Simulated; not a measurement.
## CuAu in the L11 ordering: electron–phonon coupling and resistivity

Question: is the lattice of CuAu in the L11 ordering stable, and if so, what are its coupling constant and resistivity?

Main program and level: unnamed code; DFT PBEsol, scalar-relativistic, plane waves, PAW.

The structure was built from a prototype and need not be the compound's stable phase.

## 1. The structure

It takes space group R-3m (No. 166, trigonal). The conventional cell has a = 2.729 Å, b = 2.729 Å, c = 13.369 Å, α = 90.00°, β = 90.00°, γ = 120.00°. Nearest to Au lie 6 Cu at 2.73 Å and 6 Au at 2.73 Å. Nearest to Cu lie 6 Au at 2.73 Å and 6 Cu at 2.73 Å. Farther neighbours are not listed.

## 2. Relaxation

Lattice constant and positions set the bands and the force constants, so the cell is relaxed first.

Contents of input.yaml:

```yaml
crystal:
  lattice:
    - [3.85931, 1.92965, 1.92965]
    - [1.92965, 3.85931, 1.92965]
    - [1.92965, 1.92965, 3.85931]
  atoms:
    - { symbol: Au, position: [0.0, 0.0, 0.0] }
    - { symbol: Cu, position: [0.5, 0.5, 0.5] }
kpoints:
  mp_grid: { grid: [12, 12, 12] }
hamiltonian:
  xc: pbesol
scf:
  occupations: { method: gaussian, width: 0.1 }
output:
  forces: true
  stress: true
  eigenvalues: true
  write_density: true
  write_potential: true
  elf: true
  volumetric_format: npy
relax:
  adjacent_minimum: "off"
  f_tol: 0.005
  max_steps: 80
  cell: { stress_tol: 0.05 }
```

Run with:

```console
dft run input.yaml --threads 4 --pin off --max-ram 8192MiB --backend cpu --events-out ev --progress --plain --runs-dir out
```

Numbers of over 12 decimals in the logs are rounded to 6 here.

Log:

```text
basis.fft_grid_basis auto: the FFT boxes are laid along the combinations [[1, -1, 0], [0, 1, 0], [0, -1, 1]] of the cell's own vectors, 2.729, 4.727 and 2.729 Å long. The dense box has 20×32×20 points. Along the cell's own vectors, as sized, it would have 32×32×32, 2.56 times as many. Of the 12 symmetry operations that the crystal satisfies within crystal.symmetry.tolerance (time reversal apart; of a slab, those that [...]
Engine: dft, x86_64-unknown-linux-gnu
Pseudopotentials: kind: paw
Pseudopotential: Au, paw, valence charge 19, recommended cutoff 420 eV (normal), Au.paw
Pseudopotential: Cu, paw, valence charge 19, recommended cutoff 420 eV (normal), Cu.paw
Functional definition: PBEsol
  exchange = pbesol_x
  correlation = pbesol_c
Crystal: 2 atoms, lattice volume = 28.741 Å³
Basis set: ecut = 420 eV, 555 PW (Γ), FFT grids on a1−a2, a2, −a2+a3, exchange–correlation on 40×64×40 points (8 copies of the dense FFT grid, shifted against one another)
Bands: 23, of which v1, the nominal top of the filled ones, is band 19 counted from 1 (18 counted from 0)
Symmetry: 12 space group operations
Space group: R-3m (ITA 166), of the structure as read, at distance tolerance 3.1e-5 Å
k-points: 189 of 1728
Non-local potential: Au, projectors of the file, l = 0: 3, l = 1: 2, l = 2: 2, l = 3: 1
Non-local potential: Cu, projectors of the file, l = 0: 3, l = 1: 2, l = 2: 3, l = 3: 1
PAW form: soft (Blöchl's): semilocal exchange-correlation on the pseudo side does not see the compensation charge
PAW frozen core: Au, regenerated for the run's functional, and the local potential with it (the file was generated under x = pbe(κ = 0.804, μ = 0.219515), c = pbe(β = 0.066725))
PAW frozen core: Cu, regenerated for the run's functional, and the local potential with it (the file was generated under x = pbe(κ = 0.804, μ = 0.219515), c = pbe(β = 0.066725))
PAW one-centre angular grid: Au, 590 points (default); XC on 64 Gauss nodes
PAW one-centre angular grid: Cu, 590 points (default); XC on 64 Gauss nodes
Initial density: superposition of atomic densities (neutral atoms: chi_scale 0, normalization atom), corrected by the library's trained network
Initial wavefunctions: pseudopotential atomic-orbital guess
Functional: x = pbesol(κ = 0.804, μ = 0.123457), c = pbesol(β = 0.046)
SCF iter   1: F=—  HF=-19595.777962 eV  |F-HF|=—  |Δ(HF+E_count)|=         —  Δρ=1.89e-2  dr2=6.15e-2  ethr=1.77e-3  ⟨swp⟩=5.0  Hψ=16375  notcnv=0
preconditioner: auto → Kerker (q_TF=auto, 2.858 Å⁻¹)  [metal: Δε(μ)=0.037 eV  Ē_g=10.848 eV  σ=0.100 eV  W_gap=0.20  n_scr=16 (ndim 8)  ℏωp=32.5 eV  f_vac=0.000  D(μ)=0.83/eV (n_scr^D=2)]
SCF iter   2: F=—  HF=-19595.768018 eV  |F-HF|=—  |Δ(HF+E_count)|=   9.94e-3  Δρ=3.05e-3  dr2=2.26e-3  ethr=1.62e-4  ⟨swp⟩=2.0  Hψ=7538  notcnv=0  defer=24
SCF iter   3: F=—  HF=-19595.767242 eV  |F-HF|=—  |Δ(HF+E_count)|=   7.76e-4  Δρ=2.44e-3  dr2=1.54e-3  ethr=5.96e-6  ⟨swp⟩=2.8  Hψ=7794  notcnv=0  defer=24
SCF iter   4: F=—  HF=-19595.766826 eV  |F-HF|=—  |Δ(HF+E_count)|=   4.16e-4  Δρ=3.39e-4  dr2=6.12e-5  ethr=4.06e-6  ⟨swp⟩=2.3  Hψ=5560  notcnv=0  defer=24
SCF iter   5: F=—  HF=-19595.766850 eV  |F-HF|=—  |Δ(HF+E_count)|=   2.46e-5  Δρ=1.06e-4  dr2=6.72e-6  ethr=1.61e-7  ⟨swp⟩=2.0  Hψ=5487  notcnv=0  defer=24
SCF iter   6: F=—  HF=-19595.766849 eV  |F-HF|=—  |Δ(HF+E_count)|=   1.43e-6  Δρ=4.36e-5  dr2=1.17e-6  ethr=1.77e-8  ⟨swp⟩=1.1  Hψ=4344  notcnv=0  defer=23
SCF iter   7: F=—  HF=-19595.766849 eV  |F-HF|=—  |Δ(HF+E_count)|=   1.98e-7  Δρ=1.28e-5  dr2=1.08e-7  ethr=3.08e-9  ⟨swp⟩=2.2  Hψ=6996  notcnv=0  defer=23
SCF iter   8: F=-19595.766849 eV  HF=-19595.766849 eV  |F-HF|=9.71e-10  |Δ(HF+E_count)|=   1.99e-8  Δρ=3.19e-6  dr2=2.27e-9  ethr=2.63e-10  ⟨swp⟩=7.3  Hψ=24470  notcnv=0
SCF 1 converged in 8 iterations: F = -19595.766849 eV  dr2 = 2.27e-9
  greatest PAW one-centre occupation: 1.001 electrons in one spin orbital (limit 2), on the Au atom at site 0 (counted from 0), in its partial waves of l = 0
relax step   1: F+E_penalty+E_count = -19595.76684865 eV  Δ(F+E_penalty+E_count) = +0.000e0 eV  max|allowed force component| = 6.732e-29 eV/Å  Δτ_max = 0.0000 Å  P = +2.458 GPa  Ω = 28.741 Å³  (8 SCF iters, dr2 threshold 1.00e-7 eV, accepted)
Crystal: 2 atoms, lattice volume = 29.304 Å³
Basis set: ecut = 420 eV, 561 PW (Γ), FFT grids on a1−a2, a2, −a2+a3, exchange–correlation on 40×64×40 points (8 copies of the dense FFT grid, shifted against one another)
Initial density: handed on by an earlier stage of this run
Initial wavefunctions: those handed on with the density
iter 1 solved again at ethr=3.47e-5 eV; its pass at ethr=3.10e-3 eV (dr2=1.32e-2 eV) is discarded
SCF iter   1: F=—  HF=-19595.816312 eV  |F-HF|=—  |Δ(HF+E_count)|=         —  Δρ=5.21e-3  dr2=1.26e-2  ethr=3.47e-5  ⟨swp⟩=2.0  Hψ=26076  notcnv=0
preconditioner: auto → Kerker (q_TF=auto, 2.849 Å⁻¹)  [metal: Δε(μ)=0.017 eV  Ē_g=10.745 eV  σ=0.100 eV  W_gap=0.10  n_scr=14 (ndim 8)  ℏωp=32.2 eV  f_vac=0.000  D(μ)=0.82/eV (n_scr^D=2)]
SCF iter   2: F=—  HF=-19595.814395 eV  |F-HF|=—  |Δ(HF+E_count)|=   1.92e-3  Δρ=3.15e-3  dr2=6.06e-3  ethr=3.31e-5  ⟨swp⟩=1.0  Hψ=4347  notcnv=0
SCF iter   3: F=—  HF=-19595.812793 eV  |F-HF|=—  |Δ(HF+E_count)|=   1.60e-3  Δρ=7.26e-4  dr2=3.62e-4  ethr=1.60e-5  ⟨swp⟩=1.9  Hψ=5254  notcnv=0
SCF iter   4: F=—  HF=-19595.812697 eV  |F-HF|=—  |Δ(HF+E_count)|=   9.61e-5  Δρ=5.26e-4  dr2=8.05e-5  ethr=9.51e-7  ⟨swp⟩=2.1  Hψ=6412  notcnv=0
SCF iter   5: F=—  HF=-19595.812690 eV  |F-HF|=—  |Δ(HF+E_count)|=   7.40e-6  Δρ=1.90e-4  dr2=5.99e-6  ethr=2.12e-7  ⟨swp⟩=2.0  Hψ=5519  notcnv=0
SCF iter   6: F=-19595.812689 eV  HF=-19595.812689 eV  |F-HF|=5.24e-8  |Δ(HF+E_count)|=   9.15e-7  Δρ=2.65e-5  dr2=1.43e-7  ethr=5.26e-10  ⟨swp⟩=8.3  Hψ=35083  notcnv=0
SCF 2 converged in 6 iterations: F = -19595.812689 eV  dr2 = 1.43e-7
relax step   2: F+E_penalty+E_count = -19595.81268889 eV  Δ(F+E_penalty+E_count) = -4.584e-2 eV  max|allowed force component| = 1.494e-28 eV/Å  Δτ_max = 0.0000 Å  P = -1.464 GPa  Ω = 29.304 Å³  energy of the carried Pulay correction = -2.761e-4 eV  (6 SCF iters, dr2 threshold 2.00e-7 eV, accepted)
Crystal: 2 atoms, lattice volume = 28.182 Å³
Basis set: ecut = 420 eV, 547 PW (Γ), FFT grids on a1−a2, a2, −a2+a3, exchange–correlation on 40×64×40 points (8 copies of the dense FFT grid, shifted against one another)
iter 1 solved again at ethr=3.37e-5 eV; its pass at ethr=3.10e-3 eV (dr2=1.28e-2 eV) is discarded
SCF iter   1: F=—  HF=-19595.819734 eV  |F-HF|=—  |Δ(HF+E_count)|=         —  Δρ=6.80e-3  dr2=1.26e-2  ethr=3.37e-5  ⟨swp⟩=2.2  Hψ=29172  notcnv=0
preconditioner: auto → Kerker (q_TF=auto, 2.868 Å⁻¹)  [metal: Δε(μ)=0.048 eV  Ē_g=11.024 eV  σ=0.100 eV  W_gap=0.26  n_scr=14 (ndim 8)  ℏωp=32.8 eV  f_vac=0.000  D(μ)=0.43/eV (n_scr^D=2)]
SCF iter   2: F=—  HF=-19595.817167 eV  |F-HF|=—  |Δ(HF+E_count)|=   2.57e-3  Δρ=3.77e-3  dr2=4.59e-3  ethr=3.31e-5  ⟨swp⟩=1.0  Hψ=4347  notcnv=0
SCF iter   3: F=—  HF=-19595.816036 eV  |F-HF|=—  |Δ(HF+E_count)|=   1.13e-3  Δρ=8.38e-4  dr2=1.70e-4  ethr=1.21e-5  ⟨swp⟩=2.2  Hψ=6130  notcnv=0
SCF iter   4: F=—  HF=-19595.816003 eV  |F-HF|=—  |Δ(HF+E_count)|=   3.33e-5  Δρ=6.22e-4  dr2=1.33e-4  ethr=4.47e-7  ⟨swp⟩=2.1  Hψ=7752  notcnv=0
SCF iter   5: F=—  HF=-19595.815978 eV  |F-HF|=—  |Δ(HF+E_count)|=   2.51e-5  Δρ=1.64e-4  dr2=1.34e-5  ethr=3.51e-7  ⟨swp⟩=2.0  Hψ=5270  notcnv=0
SCF iter   6: F=—  HF=-19595.815976 eV  |F-HF|=—  |Δ(HF+E_count)|=   1.99e-6  Δρ=9.45e-5  dr2=2.12e-6  ethr=3.52e-8  ⟨swp⟩=2.0  Hψ=6508  notcnv=0
SCF iter   7: F=-19595.815975 eV  HF=-19595.815975 eV  |F-HF|=8.02e-8  |Δ(HF+E_count)|=   8.11e-7  Δρ=1.83e-5  dr2=9.31e-8  ethr=5.26e-10  ⟨swp⟩=9.0  Hψ=37956  notcnv=0
SCF 3 converged in 7 iterations: F = -19595.815975 eV  dr2 = 9.31e-8
relax step   3: F+E_penalty+E_count = -19595.81597473 eV  Δ(F+E_penalty+E_count) = -3.286e-3 eV  max|allowed force component| = 1.262e-28 eV/Å  Δτ_max = 0.0000 Å  P = +5.489 GPa  Ω = 28.182 Å³  energy of the carried Pulay correction = +2.384e-4 eV  (7 SCF iters, dr2 threshold 2.00e-7 eV, accepted)
[...]
relax step   4: F+E_penalty+E_count = -19595.82974564 eV  Δ(F+E_penalty+E_count) = -1.377e-2 eV  max|allowed force component| = 4.207e-29 eV/Å  Δτ_max = 0.0000 Å  P = -0.020 GPa  Ω = 29.031 Å³  energy of the carried Pulay correction = -1.600e-4 eV  (7 SCF iters, dr2 threshold 2.00e-7 eV, accepted)
[...]
relax step   5: F+E_penalty+E_count = -19595.83022921 eV  Δ(F+E_penalty+E_count) = -4.836e-4 eV  max|allowed force component| = 3.871e-28 eV/Å  Δτ_max = 0.0000 Å  P = -0.057 GPa  Ω = 29.047 Å³  energy of the carried Pulay correction = -1.699e-4 eV  (6 SCF iters, dr2 threshold 2.00e-7 eV, accepted)
[...]
relax step   6: F+E_penalty+E_count = -19595.83025568 eV  Δ(F+E_penalty+E_count) = -2.647e-5 eV  max|allowed force component| = 3.787e-29 eV/Å  Δτ_max = 0.0000 Å  P = -0.007 GPa  Ω = 29.036 Å³  energy of the carried Pulay correction = -1.646e-4 eV  (6 SCF iters, dr2 threshold 3.60e-8 eV, accepted)
Initial wavefunctions: pseudopotential atomic-orbital guess (no wavefunctions were taken with the density)
iter 1 solved again at ethr=2.28e-8 eV; its pass at ethr=3.10e-3 eV (dr2=8.65e-6 eV) is discarded
SCF iter   1: F=—  HF=-19595.829979 eV  |F-HF|=—  |Δ(HF+E_count)|=         —  Δρ=1.10e-3  dr2=8.34e-6  ethr=2.28e-8  ⟨swp⟩=3.0  Hψ=28650  notcnv=0
SCF iter   2: F=—  HF=-19595.830230 eV  |F-HF|=—  |Δ(HF+E_count)|=   2.50e-4  Δρ=5.67e-4  dr2=3.36e-6  ethr=2.19e-8  ⟨swp⟩=1.0  Hψ=4348  notcnv=0
SCF iter   3: F=—  HF=-19595.830309 eV  |F-HF|=—  |Δ(HF+E_count)|=   7.95e-5  Δρ=6.30e-5  dr2=3.34e-7  ethr=8.84e-9  ⟨swp⟩=2.0  Hψ=5368  notcnv=0
SCF iter   4: F=—  HF=-19595.830310 eV  |F-HF|=—  |Δ(HF+E_count)|=   2.82e-7  Δρ=5.49e-6  dr2=5.84e-9  ethr=8.78e-10  ⟨swp⟩=2.0  Hψ=7945  notcnv=0
SCF iter   5: F=—  HF=-19595.830310 eV  |F-HF|=—  |Δ(HF+E_count)|=   9.45e-9  Δρ=5.91e-6  dr2=9.84e-10  ethr=1.54e-11  ⟨swp⟩=2.0  Hψ=7956  notcnv=0
SCF iter   6: F=—  HF=-19595.830310 eV  |F-HF|=—  |Δ(HF+E_count)|=   9.06e-9  Δρ=9.41e-7  dr2=1.96e-10  ethr=2.59e-12  ⟨swp⟩=2.0  Hψ=7493  notcnv=0
SCF iter   7: F=—  HF=-19595.830310 eV  |F-HF|=—  |Δ(HF+E_count)|=  4.00e-11  Δρ=2.01e-7  dr2=2.52e-11  ethr=1.00e-12  ⟨swp⟩=1.1  Hψ=4377  notcnv=0
SCF iter   8: F=-19595.830310 eV  HF=-19595.830310 eV  |F-HF|=7.28e-12  |Δ(HF+E_count)|=  3.64e-12  Δρ=6.78e-8  dr2=3.42e-12  ethr=1.00e-12  ⟨swp⟩=5.0  Hψ=17400  notcnv=0
SCF 7 converged in 8 iterations: F = -19595.830310 eV  dr2 = 3.42e-12
relax step   7: F+E_penalty+E_count = -19595.83030960 eV  Δ(F+E_penalty+E_count) = -5.392e-5 eV  max|allowed force component| = 1.262e-29 eV/Å  Δτ_max = 0.0000 Å  P = +0.003 GPa  Ω = 29.036 Å³  stress off target by 3.91e-3 GPa  SCF on the basis re-selected at this cell (its energy is not comparable with the rows above)  (8 SCF iters)
basis re-selected at this cell: Δ(F+E_penalty+E_count) = -5.392e-5 eV, ΔP = +0.010 GPa vs the last step (what re-selecting the basis moved, of the pressure what is left beyond the Pulay correction that the steps carried, after the strain that the cell walked since its last selection, with what the two solves' SCF thresholds leave and, on support functions, any second-order correction that the steps lacked; it is no m [...]
SCF converged after 8 iterations
Free energy (F): -19595.830310 eV
Harris-Foulkes:  -19595.830310 eV  (|F-HF|=7.28e-12)
Internal energy: -19595.827943 eV  (E = F + TS)
E sigma→0 (E₀):  -19595.829126 eV
Entropy (-TS):   -0.002367 eV (-1.184 meV/atom)
Fermi energy:    18.865193 eV
--- Per-component energies (eV) ---
  E_band       = -561.015931
  E_kinetic    = 905.044034
  E_local      = -5902.363970  (includes V_loc(G=0)·N_el)
  E_nonlocal   = 472.765726
  E_hartree    = 2586.546672
  E_xc         = -315.510191
  E_vxc        = -389.879731  (∫ρ·V_xc dr)
  E_paw        = -11195.535209  (= ΣΔE_a)
  E_vpaw       = -819.676951  (= ΣTr[D̂ρ^β])
  E_aug_tail   = 0.001579  (compensation charges beyond the density's cutoff)
  E_ewald      = -6147.292266
  E_core_change = 0.515681  (= ΣΔE_core)
  E_smearing   = -0.002367  (= −TS)
  E_closure    = -0.000000  (closes the sum)
  Σ components = -19595.830310   (vs F -19595.830310, Δ=0.00e0)
--- Forces (eV/Å), atoms counted from 1 ---
  atom   1  Au     0.00000000    -0.00000000    -0.00000000
  atom   2  Cu     0.00000000     0.00000000     0.00000000
  max |Σ_I F_I| component: 2.52e-29 eV/Å
--- Stress (GPa, compression-positive) ---
        0.003005      -0.000910      -0.000910
       -0.000910       0.003005      -0.000910
       -0.000910      -0.000910       0.003005
  P = ⅓ Tr σ = 0.0030 GPa (0.030 kbar)
--- Band table (eV; the first three rows and the last of 189) ---
  k-point 0: bands = [... 15 lower, 16.6549, 16.6549, 17.3453, 17.3453, 18.5884, 23.7964, 33.4207, 35.3500]
  k-point 1: bands = [... 15 lower, 16.6107, 16.6814, 16.8504, 17.3031, 19.3669, 23.8865, 33.3566, 34.1980]
  k-point 2: bands = [... 15 lower, 16.3358, 16.5486, 16.7579, 17.1900, 20.5875, 24.2620, 30.8231, 34.1515]
  k-point 188: bands = [... 15 lower, 15.9952, 16.2796, 16.2796, 16.6808, 16.6808, 31.4536, 33.8418, 33.9367]
--- Relaxed structure (6 steps of the walk, 6 accepted, 1 SCFs on fresh bases) ---
  F+E_penalty+E_count = -19595.83030960 eV   max|allowed force component| = 1.262e-29 eV/Å   (the final SCF, on the basis selected at the relaxed cell)
  cell:  # Å, volume = 29.0362 Å³
    - [3.751290, 1.750305, 1.750305]
    - [1.750305, 3.751290, 1.750305]
    - [1.750305, 1.750305, 3.751290]
  atoms:
    - { symbol: Au, position: [0, 0, 0] }
    - { symbol: Cu, position: [0.500000, 0.500000, 0.500000] }
```

The job ended after 11 s (4 threads of Intel Xeon Platinum 8488C (Sapphire Rapids), shared host; peak memory 0.51 GiB).

The steps of the relaxation:

```tsv
step	energy less that of the first step (eV)	largest force component (eV/Å)	pressure (GPa)	volume (Å³)
1	0.0000	0.0000	2.46	28.74
2	-0.0458	0.0000	-1.46	29.30
3	-0.0491	0.0000	5.49	28.18
4	-0.0629	0.0000	-0.02	29.03
5	-0.0634	0.0000	-0.06	29.05
6	-0.0634	0.0000	-0.01	29.04
7*	-0.0635	0.0000	0.00	29.04
```

Relaxation steps marked * repeat the geometry before them on a plane-wave basis chosen anew for their cell, so energy and pressure can jump there.

Forces are held to the 12 operations that the run works with; a distortion that breaks them can't arise in this run.

```tsv
conventional cell, symmetrised	before	after	change
a (Å)	2.729	2.830	+3.7 %
b (Å)	2.729	2.830	+3.7 %
c (Å)	13.369	12.561	-6.0 %
volume (Å³/atom)	14.37	14.52	+1.0 %
```

Final coordinates:

```cif
data_structure
_symmetry_space_group_name_H-M 'P 1'
_symmetry_Int_Tables_number 1
_cell_length_a 4.4944
_cell_length_b 4.4944
_cell_length_c 4.4944
_cell_angle_alpha 36.700
_cell_angle_beta 36.700
_cell_angle_gamma 36.700
_cell_volume 29.04
loop_
_atom_site_label
_atom_site_type_symbol
_atom_site_fract_x
_atom_site_fract_y
_atom_site_fract_z
_atom_site_occupancy
Au1 Au 0.00000 0.00000 0.00000 1
Cu2 Cu 0.50000 0.50000 0.50000 1
```

Numbers from this step:

```yaml
pressure: 0.003005 GPa
volume_per_atom: 14.52 Å³
metallic_on_mesh: yes
gap_on_the_k_mesh: 0 eV
```

Electrostatic potential energy in the ac plane of the conventional cell at fractional y = 0.333, with atoms of Au and Cu within 0.2 Å of it. With pseudopotentials it is smooth inside the atoms' cores, unlike the true potential.

Ten even steps from '_' (-32 eV) to '@' (22 eV), each cell a mean:
```
##**++++**##%%@@@@@@@@@@@@%%
@@%%%%%%@@@@@@@@@@@@@@@@@@@@
@@@@@@@@@@@@##**======++##%%
%%@@@@@@@@##--__________::++
%%@@@@@@@@##++..______..--**
@@@@@@@@@@@@%%##******##%%@@
%%%%%%%%%%%%@@@@@@@@@@@@@@@@
**++====**##%%@@@@@@@@@@%%%%
##**++++**##%%@@@@@@@@@@@@%%
@@%%%%%%@@@@@@@@@@@@@@@@@@@@
@@@@%%%%@@@@@@@@@@@@@@@@@@@@
%%##**####%%@@@@@@@@@@@@@@@@
%%######%%%%@@@@@@@@@@@@@@@@
@@@@@@@@@@@@@@@@%%%%%%@@@@@@
%%@@@@@@@@%%**==--::::--++##
##%%@@@@##++::____________--
##@@@@@@%%**--__________..==
@@@@@@@@@@%%##**++==++**##%%
@@@@@@@@@@@@@@@@@@@@@@@@@@@@
%%##**####%%@@@@@@@@@@@@@@@@
%%######%%%%@@@@@@@@@@@@@@@@
@@@@@@@@@@@@@@@@@@@@@@@@@@@@
%%%%##%%%%%%@@@@@@@@@@@@@@@@
**++====**##%%@@@@@@@@@@%%%%
```
Columns run along a (2.8 Å; values clipped at the 3rd and 97th percentile), rows up along c (12.6 Å), edges of the conventional cell, whose origin can differ from the input's. Atoms in or near the plane, at fractional coordinates: Au at (0.67, 0.33), Cu at (0.67, 0.83).

ELF in the ac plane of the conventional cell at fractional y = 0.333, with atoms of Au and Cu within 0.2 Å of it. It is the smooth field of the valence electrons, not physical close to the nuclei.

Values, 24 rows by 14 columns, each cell a mean:
```
0.34 0.38 0.40 0.39 0.35 0.30 0.26 0.24 0.23 0.22 0.23 0.23 0.25 0.28
0.26 0.27 0.28 0.27 0.26 0.24 0.23 0.21 0.20 0.19 0.19 0.21 0.22 0.24
0.19 0.21 0.22 0.22 0.19 0.18 0.17 0.19 0.23 0.25 0.24 0.20 0.18 0.17
0.16 0.17 0.19 0.18 0.16 0.17 0.22 0.38 0.59 0.71 0.66 0.45 0.28 0.19
0.16 0.18 0.20 0.19 0.17 0.17 0.20 0.31 0.46 0.56 0.53 0.37 0.25 0.18
0.21 0.23 0.24 0.23 0.22 0.20 0.18 0.18 0.18 0.19 0.19 0.18 0.18 0.19
0.28 0.30 0.31 0.31 0.29 0.26 0.24 0.23 0.22 0.21 0.21 0.22 0.23 0.25
0.35 0.40 0.42 0.41 0.37 0.32 0.27 0.24 0.22 0.22 0.22 0.23 0.25 0.29
0.33 0.37 0.38 0.38 0.35 0.31 0.26 0.22 0.20 0.19 0.20 0.21 0.24 0.28
0.25 0.27 0.28 0.27 0.26 0.25 0.22 0.20 0.18 0.17 0.17 0.19 0.21 0.23
0.18 0.18 0.18 0.18 0.18 0.18 0.18 0.18 0.17 0.16 0.16 0.17 0.18 0.18
0.16 0.17 0.17 0.17 0.16 0.15 0.16 0.18 0.19 0.19 0.19 0.18 0.16 0.16
0.16 0.16 0.16 0.16 0.16 0.16 0.18 0.21 0.23 0.24 0.24 0.22 0.19 0.17
0.20 0.18 0.17 0.18 0.19 0.22 0.25 0.28 0.29 0.30 0.29 0.28 0.26 0.23
0.27 0.24 0.22 0.23 0.26 0.30 0.37 0.44 0.47 0.49 0.48 0.45 0.40 0.34
0.33 0.26 0.23 0.24 0.30 0.40 0.50 0.59 0.65 0.70 0.68 0.61 0.54 0.45
0.32 0.25 0.23 0.23 0.29 0.37 0.47 0.55 0.61 0.64 0.63 0.58 0.51 0.43
0.25 0.22 0.21 0.22 0.24 0.27 0.32 0.37 0.40 0.41 0.41 0.38 0.34 0.30
0.18 0.17 0.16 0.16 0.17 0.19 0.22 0.25 0.26 0.27 0.27 0.26 0.24 0.21
0.16 0.17 0.17 0.17 0.16 0.16 0.17 0.19 0.21 0.22 0.22 0.20 0.18 0.16
0.16 0.16 0.17 0.17 0.16 0.16 0.16 0.17 0.18 0.18 0.18 0.18 0.17 0.16
0.21 0.21 0.21 0.21 0.21 0.20 0.19 0.18 0.17 0.16 0.16 0.18 0.19 0.20
0.28 0.30 0.31 0.30 0.29 0.26 0.23 0.20 0.18 0.17 0.18 0.20 0.22 0.25
0.36 0.40 0.41 0.41 0.37 0.32 0.27 0.23 0.21 0.20 0.21 0.22 0.25 0.30
```
Columns run along a (2.8 Å), rows up along c (12.6 Å), edges of the conventional cell, whose origin can differ from the input's. Atoms in or near the plane, at fractional coordinates: Au at (0.67, 0.33), Cu at (0.67, 0.83).

Valence density in the ac plane of the conventional cell at fractional y = 0.333, with atoms of Au and Cu within 0.2 Å of it. It is the smooth field of the valence electrons, not physical close to the nuclei.

Values in e/Å³, 24 rows by 14 columns, each cell a mean:
```
 1  1  1  1  1  1  0  0  0  0  0  0  0  1
 0  0  0  0  0  0  0  0  0  0  0  0  0  0
 0  0  0  0  0  0  1  1  3  3  3  2  1  0
 0  0  0  0  0  1  2 10 27 43 36 15  5  1
 0  0  0  0  0  1  2  6 17 26 22 10  3  1
 0  0  0  0  0  0  0  1  1  1  1  1  0  0
 0  1  1  1  1  0  0  0  0  0  0  0  0  0
 1  1  2  2  1  1  0  0  0  0  0  0  0  1
 1  1  1  1  1  1  0  0  0  0  0  0  0  1
 0  0  0  0  0  0  0  0  0  0  0  0  0  0
 0  0  0  0  0  0  0  0  0  0  0  0  0  0
 0  1  1  1  0  0  0  0  0  0  0  0  0  0
 0  0  1  1  0  0  0  0  0  0  0  0  0  0
 0  0  0  0  0  0  0  0  0  0  0  0  0  0
 0  0  0  0  0  1  1  2  3  4  4  3  2  1
 1  0  0  0  1  2  4  8 11 13 12  9  5  3
 1  0  0  0  1  1  3  6  9 10  9  7  4  2
 0  0  0  0  0  0  1  1  2  2  2  1  1  1
 0  0  0  0  0  0  0  0  0  0  0  0  0  0
 0  1  1  1  0  0  0  0  0  0  0  0  0  0
 0  1  1  1  0  0  0  0  0  0  0  0  0  0
 0  0  0  0  0  0  0  0  0  0  0  0  0  0
 0  1  1  1  1  0  0  0  0  0  0  0  0  0
 1  1  2  2  1  1  1  0  0  0  0  0  0  1
```
Columns run along a (2.8 Å), rows up along c (12.6 Å), edges of the conventional cell, whose origin can differ from the input's. Atoms in or near the plane, at fractional coordinates: Au at (0.67, 0.33), Cu at (0.67, 0.83).

The largest force is now zero by symmetry and the largest stress component 0.0030 GPa.

(Part 1 of 4 ends here.)

[Logs are printed without paths, hosts, clocks, repeated set-up lines and the standing remarks that a program may print on its own settings, such as how far it seeks lower states.]

[Hosts, paths, dates, database ids (printed as entryN), source tags and the programs' standing remarks are cut or masked in the printed files.]
